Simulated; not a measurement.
# Lattice dynamics of PbS (model cell, started as NiAs type), part 2 of 2

Wanted: phonon frequencies of PbS (model cell, started as NiAs type) and what follows from them.

DFT PBEsol, scalar-relativistic, plane waves, PAW.

So far. Step 3 (Relaxing to small forces for the phonons): The forces vanish by symmetry and the pressure is -0.003 GPa, within the tolerances set. The cell now holds 26.05 Å³/atom. The relaxed cell has a = 4.068, c = 7.269 Å (conventional setting).

The structure was built from a prototype and need not be the compound's stable phase.

### 4. Modes at Γ

The zone centre comes first: it holds the modes that light can see, as far as symmetry allows. No field response is asked, since the mesh shows no gap.

File input.yaml:

```yaml
crystal:
  lattice:
    - [4.0683400408, 0.0, 0.0]
    - [-2.0341700204, 3.5232858266, 0.0]
    - [0.0, 0.0, 7.2689196984]
  atoms:
    - { symbol: Pb, position: [0.0, 0.0, 0.0] }
    - { symbol: Pb, position: [0.0, 0.0, 0.5] }
    - { symbol: S, position: [0.3333333333, 0.6666666667, 0.25] }
    - { symbol: S, position: [0.6666666667, 0.3333333333, 0.75] }
kpoints:
  mp_grid: { grid: [12, 12, 6] }
hamiltonian:
  xc: pbesol
scf:
  occupations: { method: methfessel_paxton, width: 0.15 }
output:
  eigenvalues: true
phonons:
  method: dfpt
```

On the command line:

```bash
dft run input.yaml --threads 4 --pin off --max-ram 7168MiB --backend cpu --events-out ev --progress --plain --runs-dir out
```

Numbers of over 12 decimals in the logs are rounded to 6 here.

Output:

```text
[...]
Crystal: 4 atoms, lattice volume = 104.192 Å³
Basis set: ecut = 420 eV, 2005 PW (Γ), exchange–correlation on 60×60×100 points (8 copies of the dense FFT grid, shifted against one another)
Bands: 24, of which v1, the nominal top of the filled ones, is band 20 counted from 1 (19 counted from 0)
Symmetry: 24 space group operations
k-points: 242 of 864 (irreducible under 2 space group operations, time reversal used)
[...]
SCF iter   1: F=—  HF=-25281.605852 eV  |F-HF|=—  |Δ(HF+E_count)|=         —  Δρ=4.26e-3  dr2=3.54e-2  ethr=1.77e-3  ⟨swp⟩=6.2  Hψ=27047  notcnv=0
[...]
SCF iter  10: F=-25281.593942 eV  HF=-25281.593942 eV  |F-HF|=3.64e-12  |Δ(HF+E_count)|=    0.00e0  S|Δr|=    0.00e0  Δρ=1.73e-8  dr2=3.91e-13  ethr=1.00e-12  ⟨swp⟩=5.6  Hψ=25006  notcnv=0
SCF 1 converged in 10 iterations: F = -25281.593942 eV  dr2 = 3.91e-13
[...]
DFPT response loops at Γ: preconditioner auto → Kerker (q_TF=auto, 2.326 Å⁻¹) (partly filled bands, converged f_vac=0.000); β = 1.00, the filter's whole step (`scf.mixing.beta` (0.50) is not read by the response loops under this deck's `scf.mixing.preconditioner`; to damp them name `kerker` or `kerker_dos`, under which they read `scf.mixing.beta`, and type it under 1.00, their step now; both keys bind the ground state too); Broyden in place of MSR1
SCF converged after 10 iterations
[...]
Free energy (F): -25281.593942 eV
[...]
Internal energy: -25281.594037 eV  (E = F + TS)
E sigma→0 (E₀):  -25281.593965 eV
Entropy (-TS):   0.000095 eV (0.024 meV/atom)
Fermi energy:    8.570367 eV
Step filling:    the computed levels leave a gap of 0.0000 eV = 0.0 smearing widths at the electron count; against every level under it full and every level over it empty, smearing changes F+E_penalty+E_count by +4.68e-3 meV and its σ→0 estimate by -0.019 meV
[...]
--- Band table (eV; the first three rows and the last of 242) ---
  k-point 0: bands = [... 16 lower, 6.3468, 6.8080, 6.8080, 8.5991, 8.8640, 11.6750, 11.6750, 12.1515]
  k-point 1: bands = [... 16 lower, 6.3785, 6.7784, 6.7784, 8.0838, 9.4321, 11.6738, 11.6738, 12.0681]
  k-point 2: bands = [... 16 lower, 6.4648, 6.6962, 6.6962, 7.4860, 10.1898, 11.6890, 11.6890, 11.8985]
  k-point 241: bands = [... 16 lower, 5.5206, 5.5206, 6.9061, 6.9061, 9.4688, 9.4688, 11.8851, 11.8851]
--- Phonons (Γ-DFPT): 4 representative perturbations + reference, on 242 of 864 k-points (Σ response iterations 12) ---
  k mesh reduced under 2 symmetry operations, with k and −k counted as one. Each operation leaves every solved perturbation unchanged. A smaller set is not used because it would not reduce the number of displacements times k-points to solve
  ASR residual: 1.541e-5 → 0.000e0 eV/Å²; symmetrization residual: 6.310e-6 eV/Å²
  ASR residual per site (eV/Å²): 1.54e-5 1.54e-5 2.22e-6 2.22e-6
  Γ frequencies (cm⁻¹): -34.24 0.00 0.00 0.00 34.15 34.15 106.54 106.54 118.28 179.54 179.54 238.21
  non-analytic LO–TO correction: not included (Born effective charges unavailable; polar crystals: no LO–TO splitting at Γ)
```

Run time: 41 s. Hardware: 4 threads of Intel Xeon 6975P-C (Granite Rapids), shared host; peak memory 2.3 GiB.

Reading the cycles: dr2 is the Hartree energy of the density residual (eV), the measure of convergence; HF is the Harris–Foulkes estimate of the energy, which meets the free energy F at convergence.

Numbers from this step:

* sum-rule residual before enforcement: 1.54e-5 eV/Å²
* point group: 6/mmm
* highest optical mode at the zone centre (no LO-TO term): 238.2 cm⁻¹
* lowest optical zone-centre mode: -34.24 cm⁻¹

Patterns of degenerate modes are one choice out of their space. Modes at Γ, with each element's share of the kinetic energy (negative means imaginary):

| mode | frequency (cm⁻¹) | symmetry | Pb % | S % |
| --- | --- | --- | --- | --- |
| 1 | -34.2 | A2u | 13 | 87 |
| 2 | 0.0 | acoustic | 87 | 13 |
| 3 | 0.0 | acoustic | 87 | 13 |
| 4 | 0.0 | acoustic | 87 | 13 |
| 5 | 34.1 | E2u | 100 | 0 |
| 6 | 34.1 | E2u | 100 | 0 |
| 7 | 106.5 | E1u | 13 | 87 |
| 8 | 106.5 | E1u | 13 | 87 |
| 9 | 118.3 | B2u | 100 | 0 |
| 10 | 179.5 | E2g | 0 | 100 |
| 11 | 179.5 | E2g | 0 | 100 |
| 12 | 238.2 | B1g | 0 | 100 |

Displacements in mode 1 (-34.2 cm⁻¹), the largest set to 1:
```
Pb1  0.00  0.00 -0.15
Pb2  0.00  0.00 -0.15
S3   0.00  0.00  1.00
S4   0.00  0.00  1.00
```

Displacements in mode 6 (34.1 cm⁻¹), the largest set to 1:
```
Pb1 -1.00 -0.06  0.00
Pb2  1.00  0.06  0.00
S3   0.00  0.00  0.00
S4   0.00  0.00  0.00
```

Before it was imposed, the acoustic sum rule was missed by 1.5e-5 eV/Å². Small misses are needed for a sound result but don't prove that mesh and cutoff are converged. The lowest optical mode is imaginary, 34.2i cm⁻¹, so the energy falls along it.

### 5. The dispersion

The mesh has a single point along some directions, so zone-edge points there are not solved. Linear response on a 2×2×1 q mesh gives force constants as far as a supercell of that size would.

Changes to input.yaml since step 4:

```diff
@@ -20 +20,9 @@
   method: dfpt
+  qmesh: [2, 2, 1]
+  temperatures: { t_max: 1000, t_step: 50 }
+  qpath:
+    path:
+      - [[0.0, 0.0, 0.0], [0.5, 0.0, 0.0], [0.33333333, 0.33333333, 0.0], [0.0, 0.0, 0.0], [0.0, 0.0, 0.5], [0.5, 0.0, 0.5], [0.33333333, 0.33333333, 0.5], [0.0, 0.0, 0.5]]
+      - [[0.5, 0.0, 0.5], [0.5, 0.0, 0.0]]
+      - [[0.33333333, 0.33333333, 0.5], [0.33333333, 0.33333333, 0.0]]
+    npoints: 10
```

Output:

```text
[...]
Crystal: 4 atoms, lattice volume = 104.192 Å³
Basis set: ecut = 420 eV, 2005 PW (Γ), exchange–correlation on 60×60×100 points (8 copies of the dense FFT grid, shifted against one another)
Bands: 24, of which v1, the nominal top of the filled ones, is band 20 counted from 1 (19 counted from 0)
Symmetry: 24 space group operations
k-points: 76 of 864
[...]
SCF iter   1: F=—  HF=-25281.605932 eV  |F-HF|=—  |Δ(HF+E_count)|=         —  Δρ=4.26e-3  dr2=3.54e-2  ethr=1.77e-3  ⟨swp⟩=6.2  Hψ=8489  notcnv=0
[...]
SCF iter  10: F=-25281.593942 eV  HF=-25281.593942 eV  |F-HF|=1.09e-11  |Δ(HF+E_count)|=  1.09e-11  S|Δr|=    0.00e0  Δρ=1.55e-8  dr2=3.05e-13  ethr=1.00e-12  ⟨swp⟩=5.5  Hψ=7858  notcnv=0
SCF 1 converged in 10 iterations: F = -25281.593942 eV  dr2 = 3.05e-13
[...]
phonons: the bands overlap, so this run is a metal and interpolates without the dipole-dipole term. If the crystal is really an insulator or semiconductor, its LO-TO splitting is missing
NSCF: frozen V_eff on 76 k-points
[...]
DFPT response loops at q = (0, 0, 0) (fractional): preconditioner auto → Kerker (q_TF=auto, 2.326 Å⁻¹) (partly filled bands, converged f_vac=0.000); β = 1.00, the filter's whole step (`scf.mixing.beta` (0.50) is not read by the response loops under this deck's `scf.mixing.preconditioner`; to damp them name `kerker` or `kerker_dos`, under which they read `scf.mixing.beta`, and type it under 1.00, their step now; both keys bind the ground state too); Broyden in place of MSR1
[...]
SCF converged after 10 iterations
[...]
Free energy (F): -25281.593942 eV
[...]
Internal energy: -25281.594037 eV  (E = F + TS)
E sigma→0 (E₀):  -25281.593965 eV
Entropy (-TS):   0.000095 eV (0.024 meV/atom)
Fermi energy:    8.570367 eV
[...]
--- Band table (eV; the first three rows and the last of 76) ---
  k-point 0: bands = [... 16 lower, 6.3468, 6.8080, 6.8080, 8.5991, 8.8640, 11.6750, 11.6750, 12.1515]
  k-point 1: bands = [... 16 lower, 6.3785, 6.7784, 6.7784, 8.0838, 9.4321, 11.6738, 11.6738, 12.0681]
  k-point 2: bands = [... 16 lower, 6.4648, 6.6962, 6.6962, 7.4860, 10.1898, 11.6890, 11.6890, 11.8985]
  k-point 75: bands = [... 16 lower, 6.2281, 6.2281, 6.3125, 6.3125, 8.8994, 8.8994, 12.1813, 12.1813]
--- Phonons (Γ-DFPT): 4 representative perturbations + reference (Σ response iterations 12) ---
  ASR residual: 1.275e-5 → 0.000e0 eV/Å²; symmetrization residual: 2.890e-6 eV/Å²
  ASR residual per site (eV/Å²): 1.28e-5 1.28e-5 2.05e-6 2.05e-6
[...]
--- Phonons (arbitrary-q DFPT): 2 irreducible q on the 2×2×1 mesh ---
  q = [0.0000, 0.0000, 0.0000] (star 1, of the zone-centre solve; hermiticity 1.07e-6, symmetrization 3.95e-12): -34.23 -0.00 -0.00 0.00 34.15 34.15 106.54 106.54 118.28 179.54 179.54 238.21
  q = [0.0000, -0.5000, 0.0000] (star 3, 6 solved perturbations in 1242 linear systems a pass and spin channel, the states on 242 of 864 k-point pairs; hermiticity 1.22e-6, symmetrization 3.05e-13): -64.79 22.21 35.98 47.69 59.87 70.72 86.53 94.02 111.19 181.48 205.10 216.53
  sum rule: each row above includes the acoustic sum rule's correction from the zone centre's row sums; it moved no ω² by more than (0.13 cm⁻¹)²
  mesh force constants: q→R imaginary residual 2.52e-17; ASR residual 1.275e-5 → 0.000e0 eV/Å²; symmetrization residual 3.997e-15 eV/Å²
  interpolated dispersion: 93 rows × 12 modes
  density of states and harmonic sums: on the 18×18×9 q-mesh, interpolated from the force constants of a 2×2×1 supercell (no non-analytic term)
  largest difference from the sums on the solved wave vectors: F 2.87e-1 eV, S 4.35e-4 and C_V 1.48e-4 eV/K
  zero-point energy: 0.076164 eV/cell   skipped modes (ω ≤ 0): 16, of them read as no rigid motion or as one in doubt: 13 (3.841e-2 modes/cell left out, lowest -64.79 cm⁻¹)   left out of the sums: 3.29e-3 of the cell's modes: C_V's classical limit lies that fraction below 3 k_B per atom; for a crystal, a wire or a layer, F and S can be off by more, and a phonons.interpolated_qmesh denser along its periods is the remedy for the sampling
```

Elapsed: 71 s, on 4 threads; peak memory 1.7 GiB.

Numbers from this step:

```
sum-rule residual before enforcement                          : 1.28e-5 eV/Å²
lowest optical zone-centre mode                               : -34.23 cm⁻¹
lowest mode on the q mesh (acoustic modes at Γ apart)         : -64.79 cm⁻¹
highest frequency at a solved wavevector (no LO-TO term at Γ) : 238.2 cm⁻¹
```

Frequencies (cm⁻¹) solved at each irreducible wavevector; negative means imaginary. Frequencies by wavevector, by row:

| q in reciprocal lattice units | star | mode 1 | mode 2 | mode 3 | mode 4 | mode 10 | mode 11 | mode 12 |
| --- | --- | --- | --- | --- | --- | --- | --- | --- |
| 0 0 0 | 1 | -34.2 | 0 | 0 | 0 | 179.5 | 179.5 | 238.2 |
| 0 -0.5 0 | 3 | -64.8 | 22.2 | 36 | 47.7 | 181.5 | 205.1 | 216.5 |

Symmetry leaves 2 wavevectors to solve. The lowest mode among them, the acoustic zeros apart, lies at q = (0, -0.5, 0) and is imaginary, 64.8i cm⁻¹, so the energy falls along it.

### 6. Isotope substitution, element Pb, natural mass 207.2 amu

An isotope changes the mass and not the force constants, so no new electronic calculation is needed; the shifts show which modes move this element.

The same force constants with the mass of Pb changed from 207.200 to 203.973 u (phonopy, no LO-TO term). Both lists are sorted by frequency; levels can cross, so a row need not hold one and the same mode. Modes under 3 cm⁻¹ are left out. Isotope shifts, by row:

| q | rank | natural mass (cm⁻¹) | changed mass (cm⁻¹) |
| --- | --- | --- | --- |
| 0 0 0 | 1 | -34.23 | -34.27 |
| 0 0 0 | 5 | 34.15 | 34.42 |
| 0 0 0 | 6 | 34.15 | 34.42 |
| 0 0 0 | 7 | 106.5 | 106.7 |
| 0 0 0 | 8 | 106.5 | 106.7 |
| 0 0 0 | 9 | 118.3 | 119.2 |
| 0 0 0 | 10 | 179.5 | 179.5 |
| 0 0 0 | 11 | 179.5 | 179.5 |
| 0 0 0 | 12 | 238.2 | 238.2 |
| 0 -0.5 0 | 1 | -64.79 | -64.8 |
| 0 -0.5 0 | 2 | 22.21 | 22.38 |
| 0 -0.5 0 | 3 | 35.98 | 36.25 |
| 0 -0.5 0 | 4 | 47.69 | 48.07 |
| 0 -0.5 0 | 5 | 59.87 | 60.34 |
| 0 -0.5 0 | 6 | 70.72 | 71.28 |
| 0 -0.5 0 | 7 | 86.53 | 86.83 |
| 0 -0.5 0 | 8 | 94.02 | 94.07 |
| 0 -0.5 0 | 9 | 111.2 | 111.7 |
| 0 -0.5 0 | 10 | 181.5 | 181.5 |
| 0 -0.5 0 | 11 | 205.1 | 205.1 |
| 0 -0.5 0 | 12 | 216.5 | 216.5 |

A mode of this element alone would shift by +0.79 %. The highest zone-centre frequency without the field goes from 238.2 to 238.2 cm⁻¹ (+0.0 %).

### 7. Another isotope, element S, natural mass 32.06 amu

The same for S, from 32.06 to 33.97 u.

The same force constants with the mass of S changed from 32.060 to 33.968 u (phonopy, no LO-TO term). Both lists are sorted by frequency; levels can cross, so a row need not hold one and the same mode. Modes under 3 cm⁻¹ are left out. Isotope shifts, by row:

| q | rank | natural mass (cm⁻¹) | changed mass (cm⁻¹) |
| --- | --- | --- | --- |
| 0 0 0 | 1 | -34.23 | -33.39 |
| 0 0 0 | 5 | 34.15 | 34.15 |
| 0 0 0 | 6 | 34.15 | 34.15 |
| 0 0 0 | 7 | 106.5 | 103.9 |
| 0 0 0 | 8 | 106.5 | 103.9 |
| 0 0 0 | 9 | 118.3 | 118.3 |
| 0 0 0 | 10 | 179.5 | 174.4 |
| 0 0 0 | 11 | 179.5 | 174.4 |
| 0 0 0 | 12 | 238.2 | 231.4 |
| 0 -0.5 0 | 1 | -64.79 | -62.97 |
| 0 -0.5 0 | 2 | 22.21 | 22.21 |
| 0 -0.5 0 | 3 | 35.98 | 35.91 |
| 0 -0.5 0 | 4 | 47.69 | 47.69 |
| 0 -0.5 0 | 5 | 59.87 | 59.85 |
| 0 -0.5 0 | 6 | 70.72 | 70.71 |
| 0 -0.5 0 | 7 | 86.53 | 85.08 |
| 0 -0.5 0 | 8 | 94.02 | 91.53 |
| 0 -0.5 0 | 9 | 111.2 | 109.9 |
| 0 -0.5 0 | 10 | 181.5 | 176.3 |
| 0 -0.5 0 | 11 | 205.1 | 199.3 |
| 0 -0.5 0 | 12 | 216.5 | 210.4 |

A mode of this element alone would shift by -2.85 %. The highest zone-centre frequency without the field goes from 238.2 to 231.4 cm⁻¹ (-2.9 %).

### 8. Summary of results

| Quantity | Value |
| --- | --- |
| space group after relaxation (within 0.01 Å) | P6_3/mmc |
| volume per atom | 26.0 Å³ |
| electronic character | no gap on this mesh |
| highest optical mode at the zone centre (no LO-TO term) | 238 cm⁻¹ |
| lowest optical zone-centre mode | -34.2 cm⁻¹ |
| lowest mode on the q mesh (acoustic modes at Γ apart) | -64.8 cm⁻¹ |
| imaginary modes on the 2×2×1 q mesh | yes |

In words: Modes are clearly imaginary (beyond 10i cm⁻¹) at 2 of the 2 irreducible wavevectors, most at q = (0, -0.5, 0) (64.8i cm⁻¹), so this structure is not a minimum of the energy. The optical modes at Γ span -34 to 238 cm⁻¹ (negative means imaginary). The highest mode in this list at Γ, 238.2 cm⁻¹, is mostly motion of S (100 % of the kinetic energy). The q mesh is too sparse to interpolate, so only the solved wavevectors are given. With no gap, or one that is small against the smearing, the frequencies hang on the k mesh and the smearing, most of all near Kohn anomalies. A semilocal functional can close a gap that the real compound would have, so the metallic treatment may be an artefact of the level. Spin-orbit coupling is left out, which can matter for the heavy elements here. The starting cell was built on a prototype and not taken from a measurement, so the phase need not exist. These are harmonic frequencies at zero temperature: anharmonic shifts, linewidths and thermal expansion are left out.

[Logs are printed without paths, hosts, clocks, repeated set-up lines and the standing remarks that a program may print on its own settings, such as how far it seeks lower states.]

[Hosts, paths, dates, database ids (printed as entryN), source tags and the programs' standing remarks are cut or masked in the printed files.]
